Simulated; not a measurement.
# Simulated STM of Ag(110)-(2x1)-Si, hollow site, part 2 of 3

Aim: Tersoff-Hamann images and vacuum spectra of Ag(110)-(2x1)-Si, hollow site.

Plane-wave DFT, PBE, built-in PAW (the session's first sound run).

So far, work function, upper face (eV): step 2 (relaxation) 4.79.

## 3. Band densities for the images

This step: plane-wave DFT, PBE, built-in PAW; Tersoff-Hamann images.

In the Tersoff-Hamann model the current follows the density of the states between the Fermi level and the bias, at the tip's place. That density is a faint tail, so the mesh is dense, empty bands are added and converged tightly, and narrow windows give the spectrum.

File input.yaml:

```yaml
crystal:
  lattice:
    - [4.09, 0.0, 0.0]
    - [0.0, 5.7841334701, 0.0]
    - [0.0, 0.0, 23.5208196312]
  atoms:
    - { symbol: Ag, position: [0.0, 0.0, 0.3613819643] }
    - { symbol: Ag, position: [0.0, 0.5, 0.3613819643] }
    - { symbol: Ag, position: [0.5, 0.25, 0.4228608324] }
    - { symbol: Ag, position: [0.5, 0.75, 0.4228608324] }
    - { symbol: Ag, position: [0.0, -0.0060455198, 0.4882883682] }
    - { symbol: Ag, position: [0.0, 0.5060455198, 0.4882883682] }
    - { symbol: Ag, position: [0.5, 0.25, 0.5451220926] }
    - { symbol: Ag, position: [0.5, 0.75, 0.5585538877] }
    - { symbol: Ag, position: [0.0, 0.0019150208, 0.6194108976] }
    - { symbol: Ag, position: [0.0, 0.4980849792, 0.6194108976] }
    - { symbol: Si, position: [0.5, 0.25, 0.6526741209] }
kpoints:
  mp_grid: { grid: [14, 10, 1] }
hamiltonian:
  xc: pbe
scf:
  occupations: { method: fermi_dirac, width: 0.05 }
  convergence: { dr2_threshold: 1.0e-09 }
  n_extra_bands: 23
efield:
  axis: 3
  dipole_correction: true
  ramp_position: 0.97
  ramp_width: 0.06
output:
  band_densities:
    - { e_range: [-0.1, 0] }
    - { e_range: [-0.5, 0] }
    - { e_range: [-1.0, 0] }
    - { e_range: [0, 0.1] }
    - { e_range: [0, 0.5] }
    - { e_range: [0, 1.0] }
    - { e_range: [-2.0, -1.8] }
    - { e_range: [-1.8, -1.6] }
    - { e_range: [-1.6, -1.4] }
    - { e_range: [-1.4, -1.2] }
    - { e_range: [-1.2, -1.0] }
    - { e_range: [-1.0, -0.8] }
    - { e_range: [-0.8, -0.6] }
    - { e_range: [-0.6, -0.4] }
    - { e_range: [-0.4, -0.2] }
    - { e_range: [-0.2, 0.0] }
    - { e_range: [0.0, 0.2] }
    - { e_range: [0.2, 0.4] }
    - { e_range: [0.4, 0.6] }
    - { e_range: [0.6, 0.8] }
    - { e_range: [0.8, 1.0] }
    - { e_range: [1.0, 1.2] }
    - { e_range: [1.2, 1.4] }
    - { e_range: [1.4, 1.6] }
    - { e_range: [1.6, 1.8] }
    - { e_range: [1.8, 2.0] }
  band_residual_tolerance: 0.0001
  dos: { projected: true, e_range: [-5, 4] }
  write_potential: true
  write_density: true
  volumetric_format: npy
```

On the command line:

```sh
dft run input.yaml --threads 4 --pin off --max-ram 6144MiB --backend cpu --events-out ev --progress --plain --runs-dir out
```

Numbers of over 12 decimals in the logs are rounded to 6 here.

What it wrote:

```text
[...]
Crystal: 11 atoms, lattice volume = 556.435 Å³
Basis set: ecut = 420 eV, 10873 PW (Γ)
Bands: 120, of which v1, the nominal top of the filled ones, is band 97 counted from 1 (96 counted from 0)
Symmetry: 4 space group operations
[...]
k-points: 48 of 140
[...]
SCF iter   1: F=—  HF=-76538.013352 eV  |F-HF|=—  |Δ(HF+E_count)|=         —  Δρ=1.16e-3  dr2=6.99e-2  ethr=1.77e-3  p=-0.074 e·Å  D=-2.40e-2 V/Å  ΔV_dip=0.57 eV  dr2_dipole=2.23e-2  V_vac-E_F(+/−)=4.65/4.08 eV  ⟨swp⟩=7.1  Hψ=24057  notcnv=0  defer=351
[...]
SCF iter  10: F=-76538.023513 eV  HF=-76538.023513 eV  |F-HF|=2.47e-10  |Δ(HF+E_count)|=   5.78e-9  Δρ=2.69e-7  dr2=5.63e-10  ethr=1.00e-12  p=-0.062 e·Å  D=-2.01e-2 V/Å  ΔV_dip=0.47 eV  dr2_dipole=2.34e-11  V_vac-E_F(+/−)=4.78/4.31 eV  ⟨swp⟩=20.8  Hψ=28151  notcnv=0
SCF 1 converged in 10 iterations: F = -76538.023513 eV  dr2 = 5.63e-10
[...]
WARN: The output density's exchange-correlation potential varies sharply where the density is thin. Do not read a vacuum level from v_tot or v_xc, or from such a field of the output density. On a cell that repeats whose density bears no net charge and no dipole along the vacuum's axis use v_es (v_loc + v_h of the components); under efield.dipole_correction with no amplitude use v_es + v_field, which holds any externa [...]
SCF converged after 10 iterations
Free energy (F): -76538.023513 eV
[...]
Internal energy: -76537.992820 eV  (E = F + TS)
E sigma→0 (E₀):  -76538.008166 eV
Entropy (-TS):   -0.030693 eV (-2.790 meV/atom)
Fermi energy:    2.590041 eV
Dipole field:    D = -0.020109 V/Å  (p = -0.061836 e·Å, saw-weighted, corrected)
Work function:   Φ+ = 4.7820 eV   Φ− = 4.3090 eV
[...]
--- Band table (eV; the first three rows and the last of 48) ---
  k-point 0: bands = [... 93 lower, 1.4181, 1.9561, 2.1112, 2.7381, 2.8009, 3.6317, 3.9189, 3.9531, ... 19 higher]
  k-point 1: bands = [... 93 lower, 1.1504, 1.5629, 1.8787, 2.8050, 3.2716, 3.7052, 3.7374, 4.0347, ... 19 higher]
  k-point 2: bands = [... 93 lower, 0.5134, 1.0279, 1.6331, 2.6176, 3.5169, 3.8997, 4.0939, 4.7669, ... 19 higher]
  k-point 47: bands = [... 93 lower, 0.8474, 1.3600, 1.4630, 1.9829, 2.0483, 2.5675, 3.2584, 4.0461, ... 19 higher]
--- Band densities, each state counted as filled ---
  window                                       electrons  max residual (eV)  cut levels
  e_range: [-0.1, 0]                            0.271429             1.7e-6           0
  e_range: [-0.5, 0]                            1.871429             1.8e-6           0
  e_range: [-1, 0]                              3.971429             2.2e-6           0
  e_range: [0, 0.1]                             0.400000             6.0e-6           0
  e_range: [0, 0.5]                             2.042857             3.4e-5           0
  e_range: [0, 1]                               3.600000             4.8e-5           0
  e_range: [-2, -1.8]                           0.371429             1.5e-6           0
  e_range: [-1.8, -1.6]                         0.528571             1.5e-6           0
  e_range: [-1.6, -1.4]                         0.514286             1.4e-6           0
  e_range: [-1.4, -1.2]                         0.657143             1.7e-6           0
  e_range: [-1.2, -1]                           0.585714             1.6e-6           0
  e_range: [-1, -0.8]                           0.885714             1.6e-6           0
  e_range: [-0.8, -0.6]                         0.985714             1.9e-6           0
  e_range: [-0.6, -0.4]                         0.585714             2.2e-6           0
  e_range: [-0.4, -0.2]                         0.900000             1.7e-6           0
  e_range: [-0.2, 0]                            0.614286             1.8e-6           0
  e_range: [0, 0.2]                             0.914286             3.1e-5           0
  e_range: [0.2, 0.4]                           0.757143             3.4e-5           0
  e_range: [0.4, 0.6]                           0.628571             3.0e-5           0
  e_range: [0.6, 0.8]                           0.857143             4.4e-5           0
  e_range: [0.8, 1]                             0.442857             4.8e-5           0
  e_range: [1, 1.2]                             1.042857             4.8e-5           0
  e_range: [1.2, 1.4]                           0.900000             4.9e-5           0
  e_range: [1.4, 1.6]                           0.871429             2.7e-5           0
  e_range: [1.6, 1.8]                           0.628571             2.8e-5           0
  e_range: [1.8, 2]                             0.614286             3.3e-5           0
```

It took 58 s on 4 threads of Intel Xeon 6975P-C (Granite Rapids), shared host; peak memory 3.7 GiB.

This step gave:

- energy at zero smearing: -76538.0082 eV
- work function, upper face: 4.782 eV
- work function, lower face: 4.309 eV
- dipole along the normal: -0.06184 e·Å
- decay constant at -0.1 V: 1.237 Å⁻¹
- decay constant at -0.5 V: 1.226 Å⁻¹
- decay constant at -1 V: 1.246 Å⁻¹
- decay constant at +0.1 V: 1.283 Å⁻¹
- decay constant at +0.5 V: 1.202 Å⁻¹
- decay constant at +1 V: 1.177 Å⁻¹
- step between the vacuum levels: 0.4730 eV

Tip height over the top atom over a1 and a2. Constant current at the density 5.257e-05 e/Å^3, sample bias +1 V.

Ten even steps from '0' (3.17 Å) to '9' (3.82 Å):
```
112222333444455555444433322221
111111222223333333332222211111
000011111111111111111111111000
000000000000000000000000000000
000000000000000000000000000000
000000000000000000000000000000
000011111111111111111111111000
111111222223333333332222211111
112222333444455555444433322221
222233445556666666665554433222
223334556667777777776665543332
233345566778888888887766554333
333445667788999999988776654433
333445677889999999998877654433
333455677889999999998877655433
333445677889999999998877654433
333445667788999999988776654433
233345566778888888887766554333
223334556667777777776665543332
222233445556666666665554433222
```
Columns: a1 from 0 to 0.967; rows upwards: a2 from 0 to 0.95.

Tip height over the top atom over a1 and a2. Constant current at the density 3.803e-06 e/Å^3, sample bias -0.1 V.

Values in Å, 12 rows by 16 columns, each cell a mean:
```
3.25 3.27 3.30 3.34 3.38 3.42 3.45 3.47 3.47 3.46 3.44 3.40 3.36 3.32 3.28 3.26
3.22 3.22 3.23 3.25 3.27 3.29 3.30 3.31 3.31 3.31 3.29 3.28 3.26 3.24 3.23 3.22
3.20 3.20 3.20 3.20 3.20 3.20 3.21 3.21 3.21 3.21 3.21 3.20 3.20 3.20 3.20 3.20
3.21 3.21 3.22 3.22 3.23 3.24 3.25 3.26 3.26 3.26 3.25 3.24 3.23 3.22 3.21 3.21
3.24 3.25 3.27 3.30 3.34 3.37 3.39 3.41 3.41 3.40 3.38 3.35 3.32 3.29 3.26 3.24
3.27 3.30 3.34 3.40 3.46 3.51 3.55 3.57 3.57 3.56 3.53 3.49 3.43 3.37 3.32 3.28
3.29 3.33 3.41 3.50 3.58 3.64 3.69 3.71 3.72 3.70 3.67 3.61 3.54 3.46 3.37 3.31
3.29 3.35 3.45 3.56 3.65 3.72 3.77 3.80 3.80 3.78 3.75 3.69 3.61 3.51 3.40 3.32
3.29 3.36 3.47 3.58 3.68 3.75 3.80 3.83 3.84 3.82 3.78 3.72 3.64 3.53 3.42 3.32
3.29 3.36 3.46 3.57 3.67 3.74 3.79 3.82 3.82 3.80 3.77 3.71 3.62 3.52 3.41 3.32
3.29 3.34 3.43 3.52 3.61 3.67 3.72 3.75 3.75 3.74 3.70 3.65 3.57 3.48 3.39 3.31
3.28 3.32 3.38 3.45 3.52 3.57 3.61 3.64 3.64 3.63 3.60 3.55 3.49 3.41 3.35 3.30
```
Columns: a1 from 0 to 0.967; rows upwards: a2 from 0 to 0.95.

Tip height over the top atom over a1 and a2. Constant current at the density 3.189e-05 e/Å^3, sample bias -0.5 V.

Ten even steps from '0' (3.00 Å) to '9' (3.85 Å):
```
222233344445555555554444333222
111122222333333333333322222111
000011111112222222221111111000
000000000000111111100000000000
000000000000000000000000000000
000000000000111111100000000000
000011111112222222221111111000
111122222333333333333322222111
222233344445555555554444333222
333344455566666666666555444333
444455566777777777777766555444
555566677788888888888777666555
555666778889999999998887766655
566667788899999999999888776666
666677788999999999999988777666
566667788899999999999888776666
555666778889999999998887766655
555566677788888888888777666555
444455566777777777777766555444
333344455566666666666555444333
```
Columns: a1 from 0 to 0.967; rows upwards: a2 from 0 to 0.95.

Tip height over the top atom over a1 and a2. Constant current at the density 4.898e-05 e/Å^3, sample bias -1 V.

Ten even steps from '_' (3.00 Å) to '@' (3.84 Å):
```
::::::--------========++++++++++++++++++========--------::::
......::::::::::::--------------------------::::::::::::....
______..................::::::::::::::..................____
____________________________________________________________
____________________________________________________________
____________________________________________________________
______..................::::::::::::::..................____
......::::::::::::--------------------------::::::::::::....
::::::--------========++++++++++++++++++========--------::::
----========++++++++**********************++++++++========--
======++++++******##########################******++++++====
++++++++******######%%%%%%%%%%%%%%%%%%%%%%######******++++++
**********######%%%%%%@@@@@@@@@@@@@@@@@@%%%%%%######********
********######%%%%%%@@@@@@@@@@@@@@@@@@@@@@%%%%%%######******
********####%%%%%%@@@@@@@@@@@@@@@@@@@@@@@@@@%%%%%%####******
********######%%%%%%@@@@@@@@@@@@@@@@@@@@@@%%%%%%######******
**********######%%%%%%@@@@@@@@@@@@@@@@@@%%%%%%######********
++++++++******######%%%%%%%%%%%%%%%%%%%%%%######******++++++
======++++++******##########################******++++++====
----========++++++++**********************++++++++========--
```
Columns: a1 from 0 to 0.967; rows upwards: a2 from 0 to 0.95.

Density over a1 and a2. Constant height 3.5 Å over the top atom, sample bias -1 V.

Ten even steps from '_' (0.17 × 1e-4 e/Å³) to '@' (1.24 × 1e-4 e/Å³):
```
__..................::::::::::::::::::::::..................
________________..............................______________
____________________________________________________________
____________________________________________________________
____________________________________________________________
____________________________________________________________
____________________________________________________________
________________..............................______________
__..................::::::::::::::::::::::..................
..........::::::::::----------------------::::::::::........
::::::::::::------======++++++++++++++======------::::::::::
::::::::----======++++******######******++++======----::::::
----------====++++**######%%%%%%%%%%######**++++====--------
--------====++++**####%%%%@@@@@@@@@@%%%%####**++++====------
------======++****##%%%%@@@@@@@@@@@@@@%%%%##****++======----
--------====++++**####%%%%@@@@@@@@@@%%%%####**++++====------
----------====++++**######%%%%%%%%%%######**++++====--------
::::::::----======++++******######******++++======----::::::
::::::::::::------======++++++++++++++======------::::::::::
..........::::::::::----------------------::::::::::........
```
Columns: a1 from 0 to 0.967; rows upwards: a2 from 0 to 0.95.

Local density of states 4 A over the top atom against energy, zero at the Fermi level; values in e/(Å³ eV):

| energy (eV) | mean over the cell | over Si (atom 11) | over Ag (atom 9) |
| --- | --- | --- | --- |
| -1.90 | 1.3e-6 | 2.6e-6 | 8.8e-7 |
| -1.70 | 1.7e-6 | 3.9e-6 | 1.4e-6 |
| -1.50 | 2.5e-6 | 3.9e-6 | 2.2e-6 |
| -1.30 | 2.5e-6 | 3.7e-6 | 2.3e-6 |
| -1.10 | 3.9e-6 | 5.6e-6 | 3.7e-6 |
| -0.90 | 1.1e-5 | 2.4e-5 | 9.2e-6 |
| -0.70 | 1.2e-5 | 2.6e-5 | 9.2e-6 |
| -0.50 | 1.0e-5 | 1.9e-5 | 8.0e-6 |
| -0.30 | 2.2e-5 | 4.8e-5 | 1.6e-5 |
| -0.10 | 1.6e-5 | 4.0e-5 | 9.3e-6 |
| -0.05 | 1.1e-5 | 2.5e-5 | 7.3e-6 |
| 0.05 | 1.9e-5 | 5.5e-5 | 8.6e-6 |
| 0.10 | 2.3e-5 | 5.8e-5 | 1.3e-5 |
| 0.30 | 1.9e-5 | 3.8e-5 | 1.4e-5 |
| 0.50 | 8.9e-6 | 1.6e-5 | 7.3e-6 |
| 0.70 | 1.7e-5 | 3.5e-5 | 1.3e-5 |
| 0.90 | 1.4e-5 | 1.8e-5 | 1.3e-5 |
| 1.10 | 3.6e-5 | 5.9e-5 | 3.3e-5 |
| 1.30 | 3.3e-5 | 5.9e-5 | 2.8e-5 |
| 1.50 | 3.5e-5 | 8.2e-5 | 2.4e-5 |
| 1.70 | 1.5e-5 | 3.9e-5 | 1.0e-5 |
| 1.90 | 1.7e-5 | 3.1e-5 | 1.4e-5 |

States from -0.1 to 0 eV. Planar mean of the window's density against height over the top atom:

| height over the top atom (Å) | planar mean of the window's density (e/Å³) |
| --- | --- |
| 1.50 | 4.4e-4 |
| 1.75 | 2.5e-4 |
| 2.00 | 1.4e-4 |
| 2.25 | 7.9e-5 |
| 2.50 | 4.3e-5 |
| 2.75 | 2.4e-5 |
| 3.00 | 1.3e-5 |
| 3.25 | 7.0e-6 |
| 3.50 | 3.8e-6 |
| 3.75 | 2.1e-6 |
| 4.00 | 1.1e-6 |
| 4.25 | 5.9e-7 |
| 4.50 | 3.2e-7 |
| 4.75 | 1.7e-7 |
| 5.00 | 9.2e-8 |
| 5.25 | 5.0e-8 |
| 5.50 | 2.7e-8 |
| 5.75 | 1.4e-8 |
| 6.00 | 7.8e-9 |
| 6.25 | 4.2e-9 |
| 6.50 | 2.2e-9 |
| 6.75 | 1.2e-9 |

Projected DOS per atom over height of the atomic layer and energy from the Fermi level. Layers: Ag2 Ag2 Ag2 Ag2 Ag2 Si from below.

Ten even steps from '_' (0.05 states/eV) to '@' (5.31 states/eV), each cell a mean:
```
____________
____________
____________
____________
____________
____________
__________..
__________..
__________..
__________::
__________::
__________::
__________..
____________
____________
____________
--::....____
@@####==::__
%%****##++__
%%==++++##__
**++****%%__
++##==++##__
```
Columns: height of the atomic layer (Å) from 8.5 to 15.4 (not evenly spaced); rows upwards: energy from the Fermi level (eV) from -4.97 to 3.92.

Band density in the cb plane at fractional x = 0.500, with atoms of Ag and Si within 0.2 Å of it.

Ten steps, logarithmic in the rise over the least value, from '0' (0.00 × 1e-3 Å⁻³) to '9' (8.98 × 1e-3 Å⁻³), each cell a mean:
```
12334444555432234433344554432100000000000000
11233334665322345653223333221000000000000000
01122336886322457985211222111000000000000000
00112346985213458995211121110000000000000000
01122336886322457885211222111000000000000000
11233334665322345653223333221000000000000000
12344444555432234433344554432100000000000000
23345555555443334445556666543210000000000000
23455666665554455556677788754210000000000000
23456665665555556656788789875310000000000000
23456656995565579967887689975321000000000000
23456656995565579967887689975321000000000000
23456665665555556656788789875310000000000000
23455666665554455556677888754210000000000000
23345555555433334444556666543210000000000000
```
Columns run along c (16.0 Å, from fractional 0.30 to 0.98 of the cell), rows up along b (5.8 Å). Atoms in or near the plane, at fractional coordinates: Ag at (0.42, 0.25), Ag at (0.42, 0.75), Ag at (0.55, 0.25), Ag at (0.56, 0.75), Si at (0.65, 0.25).

Band density in the cb plane at fractional x = 0.500, with atoms of Ag and Si within 0.2 Å of it.

Values in units of 1e-2 Å⁻³, 8 rows by 16 columns, each cell a mean:
```
0.2 0.5 0.6 0.7 0.4 0.4 0.7 0.5 0.4 0.3 0.1 0.0 0.0 0.0 0.0 0.0
0.1 0.4 1.1 2.5 0.4 0.7 3.2 0.5 0.2 0.1 0.0 0.0 0.0 0.0 0.0 0.0
0.1 0.4 0.9 1.9 0.4 0.6 2.5 0.5 0.3 0.1 0.0 0.0 0.0 0.0 0.0 0.0
0.2 0.5 0.6 0.5 0.4 0.3 0.5 0.6 0.6 0.5 0.1 0.0 0.0 0.0 0.0 0.0
0.2 0.6 0.6 0.7 0.6 0.6 0.9 1.5 2.0 2.1 0.4 0.0 0.0 0.0 0.0 0.0
0.2 0.6 0.9 2.1 0.9 1.8 3.1 3.0 2.1 4.8 0.8 0.1 0.0 0.0 0.0 0.0
0.2 0.6 0.8 1.5 0.8 1.4 2.2 2.6 2.3 4.2 0.7 0.0 0.0 0.0 0.0 0.0
0.2 0.6 0.6 0.6 0.5 0.4 0.7 1.1 1.5 1.4 0.3 0.0 0.0 0.0 0.0 0.0
```
Columns run along c (16.0 Å, from fractional 0.30 to 0.98 of the cell), rows up along b (5.8 Å). Atoms in or near the plane, at fractional coordinates: Ag at (0.42, 0.25), Ag at (0.42, 0.75), Ag at (0.55, 0.25), Ag at (0.56, 0.75), Si at (0.65, 0.25).

(Part 2 of 3 ends here.)

[Logs are printed without paths, hosts, clocks, repeated set-up lines and the standing remarks that a program may print on its own settings, such as how far it seeks lower states.]

[Hosts, paths, dates, database ids (printed as entryN), source tags and the programs' standing remarks are cut or masked in the printed files.]
